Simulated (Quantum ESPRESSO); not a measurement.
# Core-hole calculation of the K K edge in KZnF3 (Pm-3m), part 2 of 4

What does one-electron theory with a core hole give for the K K edge of KZnF3 (Pm-3m)?

Quantum ESPRESSO 7.5; X-ray absorption near-edge structure, plane-wave PAW PBE, one-electron final states by a Lanczos continued fraction.

So far. Step 2 (Ground state of the crystal): The mesh shows a gap of 3.90 eV, so the hole is first treated in a charged cell, without the excited electron. Step 3 (Spectrum without a core hole, K atom 2): Main maxima below 30 eV (height): 8.3 eV (1.17), 11.7 eV (2.92), 12.7 eV (3.11), 18.5 eV (1.40), 21.6 eV (0.75) and 25.2 eV (1.25). A K edge sees empty p states on the absorber.

## 6. The atom with a core hole

Level of this step: all-electron atom with a core hole and its PAW potential, PBE, scalar-relativistic (Quantum ESPRESSO).

The final state has one core electron fewer, so a PAW data set is made for an atom with that hole.

File K.pbe-spn-kjpaw-1sch.ld1.in:

```
&input
   title='K', zed=19., rel=1, iswitch=3, dft='PBE',
   config='1s1 2s2 2p6 3s2 3p6 4s2 4p0 3d-1'
/
&inputp
   file_pseudopw='K.pbe-spn-kjpaw-1sch.UPF', author='',
   lpaw=.true.,
   pseudotype=3,
   lloc=-1,
   rcloc=1.5,
   which_augfun='PSQ',
   rmatch_augfun_nc=.true.,
   nlcc=.true.,
   new_core_ps=.true.,
   rcore=1.0,
   tm=.true.,
   zval=10,
   lgipaw_reconstruction=.true., use_paw_as_gipaw=.true.
/
6
3S  1  0  2.00  0.00  1.20  1.30  0.0
4S  2  0  2.00  0.00  1.20  1.30  0.0
3P  2  1  6.00  0.00  1.40  1.60  0.0
4P  3  1  0.00  0.00  1.40  1.60  0.0
3D  3  2  0.00  0.05  1.20  1.70  0.0
3D  3  2  0.00  1.00  1.20  1.70  0.0
```

Started as:

```console
$ ld1.x < K.pbe-spn-kjpaw-1sch.ld1.in > K.pbe-spn-kjpaw-1sch.ld1.out
```

Output:

```text
     [... banner and references ...]
PAW data will be used for GIPAW calculation
     --------------------------- All-electron run ----------------------------

     K
     scalar relativistic calculation

     atomic number is 19.00
     dft =PBE   lsd =0 sic =0 latt =0  beta=0.20 tr2=1.0E-14
     Exchange-correlation= PBE
                           (   1   4   3   4   0   0   0)
     mesh =1165 r(mesh) = 100.03909 a.u. xmin = -7.00 dx = 0.01250
     1 Ry =  13.60569312 eV, c = 137.03599908

     n l     nl                  e(Ry)          e(Ha)          e(eV)
     1 0     1S 1( 1.00)      -274.3948      -137.1974     -3733.3311
     2 0     2S 1( 2.00)       -29.4989       -14.7494      -401.3526
     2 1     2P 1( 6.00)       -24.6268       -12.3134      -335.0640
[...]
final scf error:  5.1E-15 reached in  26 iterations

     Etot =    -937.765225 Ry,    -468.882612 Ha,  -12758.945870 eV

     Ekin =     942.234342 Ry,     471.117171 Ha,   12819.751309 eV
     Encl =   -2277.480579 Ry,   -1138.740290 Ha,  -30986.701855 eV
     Eh   =     453.410416 Ry,     226.705208 Ha,    6168.962981 eV
     Exc  =     -55.929404 Ry,     -27.964702 Ha,    -760.958305 eV

     normalization and overlap integrals

     s(1S/1S) =  1.000000  <r> =   0.0798  <r2> =    0.0085  r(max) =   0.0526
     s(1S/2S) = -0.001669
     s(1S/3S) = -0.000582
     s(1S/4S) = -0.000157
     s(2S/2S) =  1.000000  <r> =   0.3720  <r2> =    0.1638  r(max) =   0.3067
[...]
s(2P/2P) =  1.000000  <r> =   0.3290  <r2> =    0.1338  r(max) =   0.2480
     s(2P/3P) = -0.000254
     s(2P/4P) = -0.000053
     s(3S/3S) =  1.000000  <r> =   1.1752  <r2> =    1.5938  r(max) =   1.0056
[...]
Etot =    -937.765225 Ry,    -468.882612 Ha,  -12758.945870 eV

     Ekin =     942.234342 Ry,     471.117171 Ha,   12819.751309 eV
     Encl =   -2277.480579 Ry,   -1138.740290 Ha,  -30986.701855 eV
     Eh   =     453.410416 Ry,     226.705208 Ha,    6168.962981 eV
     Exc  =     -55.929404 Ry,     -27.964702 Ha,    -760.958305 eV

     normalization and overlap integrals

[...]
s(2S/4S) = -0.000086
     s(2P/2P) =  1.000000  <r> =   0.3290  <r2> =    0.1338  r(max) =   0.2480
     s(2P/3P) = -0.000254
     s(2P/4P) = -0.000053
     s(3S/3S) =  1.000000  <r> =   1.1752  <r2> =    1.5938  r(max) =   1.0056
     s(3S/4S) = -0.000046
     s(3P/3P) =  1.000000  <r> =   1.2702  <r2> =    1.9036  r(max) =   1.0440
     s(3P/4P) = -0.000030
     s(4S/4S) =  1.000000  <r> =   4.0701  <r2> =   18.9939  r(max) =   3.4662
     s(4P/4P) =  1.000000  <r> =   5.3631  <r2> =   33.4689  r(max) =   4.3408

     ------------------------ End of All-electron run ------------------------

     ---------------------- Testing the pseudopotential ----------------------

     K
     scalar relativistic calculation

     atomic number is 19.00   valence charge is 10.00
     dft = SLA  PW   PBX  PBC   lsd =0 sic =0 latt =0  beta=0.20 tr2=1.0E-14
     mesh =1165 r(mesh) = 100.03909 xmin = -7.00 dx = 0.01250

     n l     nl             e AE (Ry)        e PS (Ry)    De AE-PS (Ry)
[...]
2 1     3P   1( 6.00)       -2.08012       -2.08010       -0.00002
     3 1     4P   1( 0.00)       -0.10747       -0.10747       -0.00000

     eps = 4.1E-15  iter =  4

     Etot =    -937.765225 Ry,    -468.882612 Ha,  -12758.945870 eV
     Etotps =  -117.140955 Ry,     -58.570478 Ha,   -1593.783887 eV

     Ekin =      88.300147 Ry,      44.150073 Ha,    1201.384703 eV
     Encl =    -206.003810 Ry,    -103.001905 Ha,   -2802.824618 eV
     Ehrt =      56.492182 Ry,      28.246091 Ha,     768.615289 eV
     Ecxc =     -55.929474 Ry,     -27.964737 Ha,    -760.959261 eV
     (Ecc =      -1.339967 Ry,      -0.669984 Ha,     -18.231180 eV)

     ---------------------- End of pseudopotential test ----------------------
```

It took 1.4 s on 1 MPI rank of Intel Xeon 6975P-C (Granite Rapids), shared host; peak memory 0.12 GiB.

Removing the core electron and adding it to the valence shell costs the free atom 3624.7 eV.

## 7. Supercell with FCH, K atom 2

The holes are 5.7 Å apart. The excited electron is left out and a uniform background balances the charge.

File scf.in:

```
&control
   calculation='scf', prefix='x', pseudo_dir='../pp', outdir='tmp', tprnfor=.true.
/
&system
   ibrav=0, nat=10, ntyp=4, nbnd=46
   ecutwfc=49, ecutrho=350
   occupations='fixed'
   tot_charge=1
/
&electrons
   conv_thr=1.0e-07, electron_maxstep=120
   mixing_beta=0.5
/
ATOMIC_SPECIES
Zn 1.0 Zn.pbe-dn-kjpaw.UPF
K0 1.0 K.pbe-spn-kjpaw-1sch.UPF
K 1.0 K.pbe-spn-kjpaw.UPF
F 1.0 F.pbe-n-kjpaw.UPF
CELL_PARAMETERS angstrom
  4.05000000 0.00000000 4.05000000
  0.00000000 4.05000000 4.05000000
  -4.05000000 0.00000000 4.05000000
ATOMIC_POSITIONS crystal
Zn   0.25000000 0.50000000 0.75000000
Zn   0.75000000 0.50000000 0.25000000
K0   0.00000000 0.00000000 0.00000000
K    0.50000000 0.00000000 0.50000000
F    0.50000000 0.00000000 0.00000000
F    0.00000000 0.00000000 0.50000000
F    0.00000000 0.50000000 0.00000000
F    0.50000000 0.50000000 0.50000000
F    0.00000000 0.50000000 0.50000000
F    0.50000000 0.50000000 0.00000000
K_POINTS automatic
5 5 5 0 0 0
```

Started as:

```console
$ OMP_NUM_THREADS=1 mpirun --oversubscribe --bind-to none -np 4 pw.x -nk 4 -in scf.in > scf.out
```

Output:

```text
     [... banner and references ...]
[banner, memory and clock lines left out]
using ibrav=0 with symmetry is DISCOURAGED, use correct ibrav instead

     G-vector sticks info

     bravais-lattice index     =            0
     lattice parameter (alat)  =      10.8235  a.u.
     unit-cell volume          =     896.5854 (a.u.)^3
     number of atoms/cell      =           10
     number of atomic types    =            4
     number of electrons       =        84.00
     number of Kohn-Sham states=           46
     kinetic-energy cutoff     =      49.0000  Ry
     charge density cutoff     =     350.0000  Ry
     scf convergence threshold =      1.0E-07
     mixing beta               =       0.5000
     number of iterations used =            8  plain     mixing
     Exchange-correlation= SLA  PW   PBX  PBC
                           (   1   4   3   4   0   0   0)

     celldm(1)=  10.823529  celldm(2)=   0.000000  celldm(3)=   0.000000
     celldm(4)=   0.000000  celldm(5)=   0.000000  celldm(6)=   0.000000

     crystal axes: (cart. coord. in units of alat)
               a(1) = (   0.707107   0.000000   0.707107 )
               a(2) = (   0.000000   0.707107   0.707107 )
               a(3) = (  -0.707107   0.000000   0.707107 )

     reciprocal axes: (cart. coord. in units 2 pi/alat)
               b(1) = (  0.707107 -0.707107  0.707107 )
               b(2) = (  0.000000  1.414214 -0.000000 )
               b(3) = ( -0.707107 -0.707107  0.707107 )

     PseudoPot. #1 for Zn:     Pseudo is Projector augmented-wave + core cor, Zval = 12.0

     ../pp/K.pbe-spn-kjpaw-1sch.UPF
     Pseudo is Projector augmented-wave + core cor, Zval = 10.0
     Shape of augmentation charge: PSQ
[...]
total energy              =   -1075.46803163 Ry
     estimated scf accuracy    <       0.00000015 Ry

     iteration #  9     ecut=    49.00 Ry     beta= 0.50
     Davidson diagonalization with overlap
     ethr =  1.83E-10,  avg # of iterations =  5.0

     End of self-consistent calculation

          k = 0.0000 0.0000 0.0000 (  5065 PWs)   bands (ev):

   -33.4234 -21.5341 -16.9089 -16.4195 -16.4195 -16.4195 -16.2705 -16.2705
   -15.9818 -15.9818 -15.9818  -5.1570  -5.1570  -5.1570  -1.4411  -0.3422
    -0.3422   0.3566   0.3566   0.3566   0.6688   0.6688   0.6688   1.6542
     1.6542   1.6542   1.9995   1.9995   2.5853   2.5853   2.5853   2.7362
     2.7362   2.7362   2.9963   2.9963   2.9963   3.2051   3.2051   3.2051
     4.8912   4.8912   8.3135  10.2873  10.2878  10.2879

     [... bands of 9 further k-points ...]

     highest occupied, lowest unoccupied level (ev):     4.8912    8.3135

!    total energy              =   -1075.46803175 Ry
     total all-electron energy =    -10526.601378 Ry
     estimated scf accuracy    <          2.5E-09 Ry

     The total energy is the sum of the following terms:
     one-electron contribution =    -327.49486708 Ry
     hartree contribution      =     233.17638274 Ry
     xc contribution           =    -175.27695060 Ry
     ewald contribution        =    -448.69922449 Ry
     one-center paw contrib.   =    -357.17337232 Ry

     convergence has been achieved in   9 iterations

     Forces acting on atoms (cartesian axes, Ry/au):

     atom    1 type  1   force =     0.00000000   -0.00000000   -0.00000000
     atom    2 type  1   force =     0.00000000   -0.00000000    0.00000000
     atom    3 type  2   force =     0.00000000    0.00000000    0.00000000
[...]
atom    9 type  4   force =     0.00000000    0.00000000   -0.00000000
     atom   10 type  4   force =     0.00000000   -0.00000000   -0.00000000

     Total force =     0.000000     Total SCF correction =     0.000000

     XML data file, charge density, pseudopotentials, collected wavefunctions
```

Elapsed: 21 s, on 4 MPI ranks; peak memory 0.22 GiB.

Energy with the hole: -143221.708 eV, cores included.

## 8. Spectrum with FCH, K atom 2

The Lanczos recursion gives the spectrum without computing empty bands; each polarisation needs a run of its own on the full k mesh. xe0 is set between filled and empty states, and states below it are cut. The file of filecore holds the core orbital, taken from the hole-free data set.

File xspectra.in:

```
&input_xspectra
   calculation='xanes_dipole', edge='K'
   prefix='x', outdir='tmp', xiabs=2, xe0=6.6024
   xonly_plot=.false., x_save_file='xanes.sav'
   xniter=3000, xcheck_conv=20, xerror=0.005
   xcoordcrys=.false., xepsilon(1)=1, xepsilon(2)=0, xepsilon(3)=0
/
&plot
   xnepoint=413, xemin=-10, xemax=45, terminator=.true., cut_occ_states=.true.
   xgamma=0.4
/
&pseudos
   filecore='../K.wfc'
/
&cut_occ
   cut_desmooth=0.1, cut_stepl=0.05, cut_stepu=0.05, cut_ierror=1e-5
/
6 6 6 0 0 0
```

Started as:

```console
$ OMP_NUM_THREADS=1 mpirun --oversubscribe --bind-to none -np 4 xspectra.x -nk 4 -in xspectra.in > xspectra.out
```

Output:

```text
     [... banner and references ...]
Reading input_file

     calculation: xanes_dipole

     xepsilon  [cartesian coordinates]:   1.000000   0.000000   0.000000

     xonly_plot: FALSE
        => complete calculation: Lanczos + spectrum plot

     filecore (core-wavefunction file): ../K.wfc

     main plot parameters:
        cut_occ_states: TRUE
        gamma_mode:  constant
        -> using xgamma [eV]:  0.40
        xemin [eV]: -10.00
        xemax [eV]:  45.00
        xnepoint:  413
        xe0 [eV]:   6.602400 (energy zero read in input file)

     WARNING: variable ef_r is obsolete

                      Reading SCF save directory: x.save

     tmp/x.save/

     Exchange-correlation= PBE
                           (   1   4   3   4   0   0   0)

     G-vector sticks info

                           Getting the Fermi energy

     From SCF save directory:
        ehomo [eV]:    4.8912 (highest occupied level)
        elumo [eV]:    8.3135 (lowest occupied level)
        ef    [eV]:    4.8912

     -> ef (in eV) will be written in x_save_file

                           Energy zero of the spectrum

     -> ef will NOT be used as energy zero of the spectrum
       (because xe0 read in input file)

     G-vector sticks info

     bravais-lattice index     =            0
     lattice parameter (alat)  =      10.8235  a.u.
     unit-cell volume          =     896.5854 (a.u.)^3
     number of atoms/cell      =           10
     number of atomic types    =            4
     number of electrons       =        84.00
     number of Kohn-Sham states=           46
     kinetic-energy cutoff     =      49.0000  Ry
     charge density cutoff     =     350.0000  Ry
     Exchange-correlation= PBE
                           (   1   4   3   4   0   0   0)

     celldm(1)=  10.823529  celldm(2)=   0.000000  celldm(3)=   0.000000
     celldm(4)=   0.000000  celldm(5)=   0.000000  celldm(6)=   0.000000

     crystal axes: (cart. coord. in units of alat)
               a(1) = (   0.707107   0.000000   0.707107 )
               a(2) = (   0.000000   0.707107   0.707107 )
               a(3) = (  -0.707107   0.000000   0.707107 )

     reciprocal axes: (cart. coord. in units 2 pi/alat)
               b(1) = (  0.707107 -0.707107  0.707107 )
               b(2) = (  0.000000  1.414214 -0.000000 )
               b(3) = ( -0.707107 -0.707107  0.707107 )

     PseudoPot. #1 for Zn:     Pseudo is Projector augmented-wave + core cor, Zval = 12.0

     ../pp/K.pbe-spn-kjpaw-1sch.UPF
     Pseudo is Projector augmented-wave + core cor, Zval = 10.0
     Shape of augmentation charge: PSQ
     Using radial grid of 1165 points,  6 beta functions with:
                l(1) =   0
                l(2) =   0
                l(3) =   1
                l(4) =   1
                l(5) =   2
[...]
Q(r) pseudized with 0 coefficients

     ../pp/K.pbe-spn-kjpaw.UPF
     Pseudo is Projector augmented-wave + core cor, Zval =  9.0
     Shape of augmentation charge: PSQ
     Using radial grid of 1165 points,  6 beta functions with:
[...]
Q(r) pseudized with 0 coefficients

     ../pp/F.pbe-n-kjpaw.UPF
     Pseudo is Projector augmented-wave + core cor, Zval =  7.0
     Shape of augmentation charge: PSQ
     Using radial grid of 1105 points,  4 beta functions with:
[...]
l(2) =   0
                l(3) =   1
                l(4) =   1
     Q(r) pseudized with 0 coefficients

     atomic species   valence    mass     pseudopotential
     Zn               12.00     1.00000     Zn( 1.00)
     K0               10.00     1.00000     K ( 1.00)
     K                 9.00     1.00000     K ( 1.00)
     F                 7.00     1.00000     F ( 1.00)

     48 Sym. Ops., with inversion, found

   Cartesian axes

     site n.     atom                  positions (alat units)
         1        Zn     tau(   1) = (  -0.3535534   0.3535534   1.0606602  )
         2        Zn     tau(   2) = (   0.3535534   0.3535534   1.0606602  )
[...]
7        F      tau(   7) = (   0.0000000   0.3535534   0.3535534  )
         8        F      tau(   8) = (   0.0000000   0.3535534   1.0606602  )
         9        F      tau(   9) = (  -0.3535534   0.3535534   0.7071068  )
        10        F      tau(  10) = (   0.3535534   0.3535534   0.7071068  )

     number of k points=   216

     Number of k-points >= 100: set verbosity='high' to print them.

     Dense  grid:    99245 G-vectors     FFT dimensions: (  72,  72,  72)

     Smooth grid:    41559 G-vectors     FFT dimensions: (  50,  50,  50)

     The potential is recalculated from file :
     tmp/x.save/charge-density

     Starting wfcs are   58 atomic wfcs
     Checking if some PAW data can be deallocated...

               Reading core wavefunction file for the absorbing atom

     ../K.wfc successfully read

                              Attributing the PAW radii
                     for the absorbing atom [units: Bohr radius]

        PAW proj 1: r_paw(l= 0)= 1.95  (1.5*r_cut)
        PAW proj 2: r_paw(l= 0)= 1.95  (1.5*r_cut)
        PAW proj 3: r_paw(l= 1)= 2.40  (1.5*r_cut)
        PAW proj 4: r_paw(l= 1)= 2.40  (1.5*r_cut)
        PAW proj 5: r_paw(l= 2)= 2.55  (1.5*r_cut)
        PAW proj 6: r_paw(l= 2)= 2.55  (1.5*r_cut)

        NB: The calculation will not necessary use all these r_paw values.
            - For a edge in the electric-dipole approximation,
              only the r_paw(l=1) values are used.
            - For a K edge in the electric-quadrupole approximation,
              only the r_paw(l=2) values are used.

            - For a L2 or L3 edge in the electric-quadrupole approximation,

              all projectors (s, p and d) are used.

                          Starting XANES calculation
                     in the electric dipole approximation

     Method of calculation based on the Lanczos recursion algorithm
        - STEP 1: Construction of a kpoint-dependent Lanczos basis,
          in which the Hamiltonian is tridiagonal (each 'iter'
          corresponds to the calculation of one more Lanczos vector)
        - STEP 2: Calculation of the cross-section as a continued fraction
          averaged over the k-points.

     ... Begin STEP 1 ...

        Radial transition matrix element(s) used in the calculation of the
        initial vector of the Lanczos basis (|tilde{phi}_abs> normalized)
        | For PAW proj. (l=1) #1: radial matrix element =   0.017884210
        | For PAW proj. (l=1) #2: radial matrix element =   0.022124811

NB: the    54 k-point are not all listed below because npool=  4
        |-------------------------------------------------------------
        ! k-point #     1:  ( 0.0000,  0.0000,  0.0000),  0.0093,   1
        |-------------------------------------------------------------
 okvan= T
        |   Norm of the initial Lanczos vector: 0.14451471E-01
        |   Estimated error at iter     20:   1.01554997
        |   Estimated error at iter     40:   0.72519974
        |   Estimated error at iter     60:   0.63417665
        |   Estimated error at iter     80:   0.25733262
        |   Estimated error at iter    100:   0.01092171
        !   => CONVERGED at iter    120 with error=  0.00035279
        |-------------------------------------------------------------
        ! k-point #     2:  (-0.1179, -0.1179,  0.1179),  0.0093,   1
        |-------------------------------------------------------------
 okvan= T
        |   Norm of the initial Lanczos vector: 0.14466032E-01
[...]
!   => CONVERGED at iter    480 with error=  0.00381012
        |-------------------------------------------------------------
     [... 51 further k-points ...]
        ! k-point #    54:  (-0.4714, -0.2357,  0.7071),  0.0093,   1
        |-------------------------------------------------------------
 okvan= T
        |   Norm of the initial Lanczos vector: 0.14471598E-01
[...]
|   Estimated error at iter    500:   0.01555698
        |   Estimated error at iter    520:   0.00535938
        |   Estimated error at iter    540:   0.00769366
        !   => CONVERGED at iter    560 with error=  0.00468584

     Results of STEP 1 successfully written in x_save_file
     x_save_file name:
     ->  xanes.sav
     x_save_file version:  2

     ... End STEP 1 ...

     ... Begin STEP 2 ...

     The spectrum is calculated using the following parameters:
        xe0 [eV]:    6.6024
        the occupied states are elimintate from the spectrum
        xemin [eV]: -10.00
        xemax [eV]:  45.00
        xnepoint:  413
        constant broadening parameter [eV]:    0.400
        Core level energy [eV]:  -3608.
         (from electron binding energy of neutral atoms in X-ray data booklet)

     Cross-section successfully written in xanes.dat

     ... End STEP 2 ...

                                END JOB XSpectra
```

Run time: 91 s. Hardware: 4 MPI ranks; peak memory 0.17 GiB.

The K K spectrum, K atom 2, full core hole (charged cell) (energy from the lowest empty level; intensity scaled to a mean of 1 over the first 20 eV; the points at xe0, where the cut of filled states can leave a spike, are interpolated):

| E (eV) | intensity |
| --- | --- |
| -2.00 | 0.03 |
| -1.25 | 0.03 |
| -0.50 | 0.04 |
| 0.25 | 0.06 |
| 1.00 | 0.10 |
| 1.75 | 0.18 |
| 2.50 | 0.32 |
| 3.25 | 0.32 |
| 4.00 | 0.36 |
| 4.75 | 0.51 |
| 5.50 | 0.96 |
| 6.25 | 2.08 |
| 7.00 | 1.98 |
| 7.75 | 1.51 |
| 8.50 | 1.81 |
| 9.25 | 2.02 |
| 10.00 | 2.59 |
| 10.75 | 2.21 |
| 11.50 | 1.52 |
| 12.25 | 1.70 |
| 13.00 | 1.21 |
| 13.75 | 0.54 |
| 14.50 | 0.31 |
| 15.25 | 0.29 |
| 16.00 | 0.44 |
| 16.75 | 0.52 |
| 17.50 | 0.80 |
| 18.25 | 0.94 |
| 19.00 | 0.83 |
| 19.75 | 0.73 |
| 20.50 | 0.63 |
| 21.25 | 0.73 |
| 22.00 | 0.66 |
| 22.75 | 0.92 |
| 23.50 | 1.01 |
| 24.25 | 1.01 |
| 25.00 | 0.96 |
| 25.75 | 1.00 |
| 26.50 | 0.86 |
| 27.25 | 0.62 |
| 28.00 | 0.52 |
| 28.75 | 0.52 |
| 29.50 | 0.66 |
| 30.25 | 0.80 |
| 31.00 | 1.07 |
| 31.75 | 1.53 |

Main maxima below 30 eV (height): 6.3 eV (2.08), 10.2 eV (2.74), 12.2 eV (1.71), 18.3 eV (0.95), 23.8 eV (1.07) and 25.9 eV (1.03). 

The hole costs E(hole) − E(ground) = 3615.23 eV, and the lowest empty level of the hole cell lies at 8.31 eV, which puts the zero at 3623.54 eV. One term is added: -19.86 eV, since the hole is spin-paired here and a spin-polarised one costs that much less in the free atom (computed apart). The photon energy is then 3603.68 eV. The tabulated edge of the element is 3608.4 eV. The functional and the charged cell's background leave an error of a few eV in such absolute values.

[end of part 2 of 4]

[Banner, clock and machine lines of the logs are left out without a mark of their own.]

[Logs are printed without paths, hosts, clocks, repeated set-up lines and the standing remarks that a program may print on its own settings, such as how far it seeks lower states.]

[Hosts, paths, dates, database ids (printed as entryN), source tags and the programs' standing remarks are cut or masked in the printed files.]

[Lists of maxima count a maximum above −3 eV only where it reaches 4 % of the highest in the window and stands out from its surroundings by 2 % of it (1.5 % where it reaches 55 %); shoulders and weaker maxima are passed over, and of the rest the first, up to two pre-edge ones and the few strongest are named.]
